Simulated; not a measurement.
# SnS2/MgBr2: band offsets and transmission through a thin layer, part 2 of 5

Aim: the band alignment of SnS2/MgBr2 and what a thin layer of the second crystal passes. The lead is SnS2 1T layers and the layer set into it MgBr2 1T layers, on a common net of side 3.83 Å (+4.1 % and +0.0 % against typed lattice constants near PBE's). Layer spacings come from each crystal relaxed along the normal on that net, and the joins take the mean spacing. The first steps treat the bulk crystals alone.

PBE+D3(BJ) DFT, plane waves, PAW files (the session's first sound run).

So far. Step 3 (Band edges, strain 0, crystal MgBr2 1T layers): The searched edges give 4.33 eV, as on the mesh.

The structure was built from a prototype and need not be the compound's stable phase.

**4. Relaxing along the normal, strain 0.0408, crystal SnS2 1T layers**

This step: PBE+D3(BJ) DFT, plane waves, PAW files.

System of this step: SnS2. The structure is trigonal, space group P-3m1 (No. 164). The conventional cell has a = 3.830 Å, b = 3.830 Å, c = 5.900 Å, α = 90.00°, β = 90.00°, γ = 120.00°. Nearest to S lie 3 Sn at 2.66 Å. Sn has 6 S at 2.66 Å nearest. Farther neighbours and most contacts between anions are not listed.

The crystal is held to the common net and relaxed along the normal.

File input.yaml:

```yaml
crystal:
  lattice:
    - [3.83, 0.0, 0.0]
    - [-1.915, 3.3168772965, 0.0]
    - [0.0, 0.0, 5.9]
  atoms:
    - { symbol: S, position: [0.3333333333, 0.6666666667, 0.0] }
    - { symbol: Sn, position: [0.0, 0.0, 0.2508474576] }
    - { symbol: S, position: [0.6666666667, 0.3333333333, 0.5016949153] }
kpoints:
  mp_grid: { grid: [8, 8, 4] }
scf:
  occupations: { method: fixed }
  max_iter: 120
hamiltonian:
  xc: pbe
  dispersion: d3bj
output: {}
relax:
  f_tol: 0.01
  max_steps: 40
  cell: { fix: [a, b, angles] }
```

Run with:

```bash
dft run input.yaml --threads 4 --pin off --max-ram 10240MiB --backend cpu --events-out ev --progress --plain --runs-dir out
```

Numbers of over 12 decimals in the logs are rounded to 6 here.

The log of the run:

```text
[...]
Crystal: 3 atoms, lattice volume = 74.951 Å³
Basis set: ecut = 420 eV, 1459 PW (Γ), exchange–correlation on 54×54×80 points (8 copies of the dense FFT grid, shifted against one another)
Bands: 17, of which v1, the nominal top of the filled ones, is band 13 counted from 1 (12 counted from 0)
Symmetry: 12 space group operations
[...]
k-points: 35 of 256
[...]
SCF iter   1: F=—  HF=-7830.253639 eV  |F-HF|=—  |Δ(HF+E_count)|=         —  Δρ=1.25e-3  dr2=9.88e-4  ethr=1.77e-3  ⟨swp⟩=5.0  Hψ=2793  notcnv=0  defer=65
[...]
SCF iter   6: F=-7830.253386 eV  HF=-7830.253386 eV  |F-HF|=1.73e-8  |Δ(HF+E_count)|=   4.45e-7  Δρ=7.63e-6  dr2=3.42e-8  ethr=3.85e-10  ⟨swp⟩=5.0  Hψ=2295  notcnv=0
SCF 1 converged in 6 iterations: F = -7830.253386 eV  dr2 = 3.42e-8
[...]
relax step   1: F+E_penalty+E_count = -7830.25338570 eV  Δ(F+E_penalty+E_count) = +0.000e0 eV  max|allowed force component| = 4.491e-1 eV/Å  Δτ_max = 0.0000 Å  P = -5.773 GPa  Ω = 74.951 Å³  fix = [a, b, alpha, beta, gamma]  reactions: a -6.779, b -6.779 GPa  (6 SCF iters, dr2 threshold 1.00e-7 eV, accepted)
Crystal: 3 atoms, lattice volume = 73.007 Å³
Basis set: ecut = 420 eV, 1423 PW (Γ), exchange–correlation on 54×54×80 points (8 copies of the dense FFT grid, shifted against one another)
[...]
SCF iter   6: F=-7830.217132 eV  HF=-7830.217132 eV  |F-HF|=1.09e-7  |Δ(HF+E_count)|=   1.65e-6  Δρ=8.68e-6  dr2=4.71e-8  ethr=1.15e-9  ⟨swp⟩=5.4  Hψ=2166  notcnv=0
SCF 2 converged in 6 iterations: F = -7830.217132 eV  dr2 = 4.71e-8
relax step   2: F+E_penalty+E_count = -7830.21713162 eV  Δ(F+E_penalty+E_count) = +3.625e-2 eV  max|allowed force component| = 8.168e-1 eV/Å  Δτ_max = 0.1059 Å  P = -0.745 GPa  Ω = 73.007 Å³  energy of the carried Pulay correction = +3.909e-4 eV  fix = [a, b, alpha, beta, gamma]  (6 SCF iters, dr2 threshold 3.00e-7 eV, rejected (line search))
Crystal: 3 atoms, lattice volume = 73.987 Å³
[...]
SCF iter   9: F=-7830.282392 eV  HF=-7830.282392 eV  |F-HF|=1.09e-11  |Δ(HF+E_count)|=  3.12e-10  Δρ=6.99e-8  dr2=5.77e-12  ethr=1.00e-12  ⟨swp⟩=6.7  Hψ=2679  notcnv=0
SCF 3 converged in 9 iterations: F = -7830.282392 eV  dr2 = 5.77e-12
relax step   3: F+E_penalty+E_count = -7830.28239197 eV  Δ(F+E_penalty+E_count) = -2.901e-2 eV  max|allowed force component| = 6.748e-2 eV/Å  Δτ_max = 0.0261 Å  P = -4.341 GPa  Ω = 73.987 Å³  energy of the carried Pulay correction = +1.926e-4 eV  fix = [a, b, alpha, beta, gamma]  reactions: a -5.842, b -5.842 GPa  (9 SCF iters, accepted)
[...]
relax step   4: F+E_penalty+E_count = -7830.29186924 eV  Δ(F+E_penalty+E_count) = -9.477e-3 eV  max|allowed force component| = 3.739e-2 eV/Å  Δτ_max = 0.0216 Å  P = -3.744 GPa  Ω = 72.163 Å³  energy of the carried Pulay correction = +5.637e-4 eV  fix = [a, b, alpha, beta, gamma]  reactions: a -5.442, b -5.442 GPa  (5 SCF iters, dr2 threshold 3.00e-7 eV, accepted)
[...]
relax step   5: F+E_penalty+E_count = -7830.29553649 eV  Δ(F+E_penalty+E_count) = -3.667e-3 eV  max|allowed force component| = 4.772e-2 eV/Å  Δτ_max = 0.0411 Å  P = -3.261 GPa  Ω = 69.900 Å³  energy of the carried Pulay correction = +1.037e-3 eV  fix = [a, b, alpha, beta, gamma]  reactions: a -5.099, b -5.099 GPa  (5 SCF iters, dr2 threshold 3.00e-7 eV, accepted)
[...]
relax step   6: F+E_penalty+E_count = -7830.29583582 eV  Δ(F+E_penalty+E_count) = -2.993e-4 eV  max|allowed force component| = 1.200e-2 eV/Å  Δτ_max = 0.0049 Å  P = -3.507 GPa  Ω = 70.378 Å³  energy of the carried Pulay correction = +9.362e-4 eV  fix = [a, b, alpha, beta, gamma]  reactions: a -5.280, b -5.280 GPa  (4 SCF iters, dr2 threshold 3.00e-7 eV, accepted)
[...]
relax step   7: F+E_penalty+E_count = -7830.29587310 eV  Δ(F+E_penalty+E_count) = -3.727e-5 eV  max|allowed force component| = 2.605e-3 eV/Å  Δτ_max = 0.0031 Å  P = -3.543 GPa  Ω = 70.305 Å³  energy of the carried Pulay correction = +9.516e-4 eV  fix = [a, b, alpha, beta, gamma]  reactions: a -5.306, b -5.306 GPa  (4 SCF iters, dr2 threshold 9.01e-9 eV, accepted)
[...]
SCF iter   5: F=-7830.295084 eV  HF=-7830.295084 eV  |F-HF|=3.18e-11  |Δ(HF+E_count)|=  1.76e-10  Δρ=1.58e-7  dr2=2.17e-11  ethr=1.00e-12  ⟨swp⟩=6.5  Hψ=2873  notcnv=0
SCF 8 converged in 5 iterations: F = -7830.295084 eV  dr2 = 2.17e-11
relax step   8: F+E_penalty+E_count = -7830.29508438 eV  Δ(F+E_penalty+E_count) = +7.887e-4 eV  max|allowed force component| = 2.252e-3 eV/Å  Δτ_max = 0.0000 Å  P = -3.545 GPa  Ω = 70.305 Å³  fix = [a, b, alpha, beta, gamma]  reactions: a -5.303, b -5.303 GPa  stress off target by 2.81e-2 GPa on what of the cell is left free  SCF on the basis re-selected at this cell (its energy is not comparable with the rows above)  (5 SCF iters)
basis re-selected at this cell: Δ(F+E_penalty+E_count) = +7.887e-4 eV, ΔP = -0.001 GPa vs the last step (what re-selecting the basis moved, of the pressure what is left beyond the Pulay correction that the steps carried, after the strain that the cell walked since its last selection, with what the two solves' SCF thresholds leave and, on support functions, any second-order correction that the steps lacked; it is no m [...]
SCF converged after 5 iterations
Free energy (F): -7830.295084 eV
[...]
Internal energy: -7830.295084 eV  (E = F + TS)
E sigma→0 (E₀):  -7830.295084 eV
Fermi energy:    6.662231 eV
[...]
--- Forces (eV/Å), atoms counted from 1 ---
  atom   1  S      0.00000000    -0.00000000     0.00225203
  atom   2  Sn     0.00000000     0.00000000     0.00000000
  atom   3  S      0.00000000     0.00000000    -0.00225203
  max |Σ_I F_I| component: 3.70e-17 eV/Å
--- Stress (GPa, compression-positive) ---
       -5.302775       0.000000      -0.000000
        0.000000      -5.302775       0.000000
       -0.000000       0.000000      -0.028103
  P = ⅓ Tr σ = -3.5446 GPa (-35.446 kbar)
--- Relaxed structure (7 steps of the walk, 6 accepted, 1 SCFs on fresh bases) ---
[...]
cell:  # Å, volume = 70.3048 Å³
    - [3.830000, 0, 0]
    - [-1.915000, 3.316877, 0]
    - [0, 0, 5.534227]
  atoms:
    - { symbol: S, position: [0.333333, 0.666667, -0.00589111] }
    - { symbol: Sn, position: [0, 0, 0.250847] }
    - { symbol: S, position: [0.666667, 0.333333, 0.507586] }
```

It took 1.9 s on 4 threads of AMD EPYC 9R45, shared host; peak memory 0.46 GiB.

Relaxation path:

```
step  energy less that of the first step (eV)  largest force component (eV/Å)  pressure (GPa)  volume (Å³)
   1                                   0.0000                          0.4491           -5.77        74.95
   2                                   0.0363                          0.8168           -0.75        73.01
   3                                  -0.0290                          0.0675           -4.34        73.99
   4                                  -0.0385                          0.0374           -3.74        72.16
   5                                  -0.0421                          0.0477           -3.26        69.90
   6                                  -0.0424                          0.0120           -3.51        70.38
   7                                  -0.0425                          0.0026           -3.54        70.30
  8*                                  -0.0417                          0.0023           -3.54        70.30
```

Relaxation steps marked * repeat the geometry before them on a plane-wave basis chosen anew for their cell, so energy and pressure can jump there. Relaxation step 2 was tried and not accepted.

Forces are held to the 12 operations that the run works with; a distortion that breaks them can't arise in this run.

```
conventional cell, symmetrised  before  after  change
                         a (Å)   3.830  3.830  +0.0 %
                         b (Å)   3.830  3.830  +0.0 %
                         c (Å)   5.900  5.534  -6.2 %
              volume (Å³/atom)   24.98  23.43  -6.2 %
```

The atoms that moved most (Å, as changes of fractional coordinates times the final cell):

```
atom     dx     dy      dz  length
  S3  0.000  0.000   0.033   0.033
  S1  0.000  0.000  -0.033   0.033
```

Final coordinates:

```cif
data_structure
_symmetry_space_group_name_H-M 'P 1'
_symmetry_Int_Tables_number 1
_cell_length_a 3.8300
_cell_length_b 3.8300
_cell_length_c 5.5342
_cell_angle_alpha 90.000
_cell_angle_beta 90.000
_cell_angle_gamma 120.000
_cell_volume 70.30
loop_
_atom_site_label
_atom_site_type_symbol
_atom_site_fract_x
_atom_site_fract_y
_atom_site_fract_z
_atom_site_occupancy
S1 S 0.33333 0.66667 0.99411 1
Sn2 Sn 0.00000 0.00000 0.25085 1
S3 S 0.66667 0.33333 0.50759 1
```

This step gave:

- free energy: -7830.2951 eV
- Fermi energy: 6.662 eV
- pressure: -3.545 GPa

The relaxation ends with a largest force component of 0.0023 eV/Å.

**5. The bulk crystal and its band edges, strain 0.0408, crystal SnS2 1T layers**

This step: PBE DFT, plane waves, PAW files.

The band edges of the next crystal.

File input.yaml:

```yaml
crystal:
  lattice:
    - [3.83, 0.0, 0.0]
    - [-1.915, 3.3168772965, 0.0]
    - [0.0, 0.0, 5.5342266552]
  atoms:
    - { symbol: S, position: [0.3333333333, 0.6666666667, -0.0058911116] }
    - { symbol: Sn, position: [0.0, 0.0, 0.2508474576] }
    - { symbol: S, position: [0.6666666667, 0.3333333333, 0.5075860269] }
kpoints:
  mp_grid: { grid: [8, 8, 4] }
  band_path: { path: [VBM, CBM], npoints: 24 }
scf:
  occupations: { method: fixed }
  max_iter: 120
hamiltonian:
  xc: pbe
output:
  eigenvalues: true
checkpoint:
  write: SnS2.run
  compress: false
  write_wavefunctions: false
```

The log of the run:

```text
[...]
Crystal: 3 atoms, lattice volume = 70.305 Å³
Basis set: ecut = 420 eV, 1387 PW (Γ)
Bands: 17, of which v1, the nominal top of the filled ones, is band 13 counted from 1 (12 counted from 0)
Symmetry: 12 space group operations
[...]
k-points: 35 of 256
[...]
SCF iter   1: F=—  HF=-7829.347417 eV  |F-HF|=—  |Δ(HF+E_count)|=         —  Δρ=1.37e-3  dr2=1.07e-3  ethr=1.77e-3  ⟨swp⟩=5.0  Hψ=2791  notcnv=0  defer=67
[...]
SCF iter   6: F=-7829.347001 eV  HF=-7829.347001 eV  |F-HF|=9.26e-9  |Δ(HF+E_count)|=   3.21e-7  Δρ=6.81e-6  dr2=2.30e-8  ethr=3.85e-10  ⟨swp⟩=5.9  Hψ=2542  notcnv=0
SCF 1 converged in 6 iterations: F = -7829.347001 eV  dr2 = 2.30e-8
[...]
SCF converged after 6 iterations
Free energy (F): -7829.347001 eV
[...]
Internal energy: -7829.347001 eV  (E = F + TS)
E sigma→0 (E₀):  -7829.347001 eV
Fermi energy:    6.662269 eV
[...]
--- Band table (eV; the first three rows and the last of 35) ---
  k-point 0: bands = [... 9 lower, 5.2623, 5.4238, 5.4238, 6.6623, 7.2344, 9.2627, 11.1641, 11.1641]
  k-point 1: bands = [... 9 lower, 5.1707, 5.4675, 5.5626, 5.5626, 8.1085, 9.3164, 10.9378, 10.9378]
  k-point 2: bands = [... 9 lower, 5.1223, 5.1223, 5.6598, 5.6598, 8.5603, 9.3516, 10.7319, 10.7319]
  k-point 34: bands = [... 9 lower, 2.3540, 3.1026, 6.0960, 6.1619, 8.8950, 11.7215, 11.8336, 12.5809]
```

The job ended after 0.73 s (4 threads; peak memory 0.41 GiB).

This step gave:

```
free energy       : -7829.3470 eV
gap on the k-mesh : 0.5721 eV
gap on path       : 0.5721 eV, by band count; negative where bands overlap
```

Levels at VBM (eV): -5.85, -1.40, -1.40, -1.24, -1.24, 0.00, 0.57, 2.60, 4.50, 4.50.

The searched edges give 0.572 eV, as on the mesh.

(Continued in part 3 of 5.)

[Logs are printed without paths, hosts, clocks, repeated set-up lines and the standing remarks that a program may print on its own settings, such as how far it seeks lower states.]

[Hosts, paths, dates, database ids (printed as entryN), source tags and the programs' standing remarks are cut or masked in the printed files.]
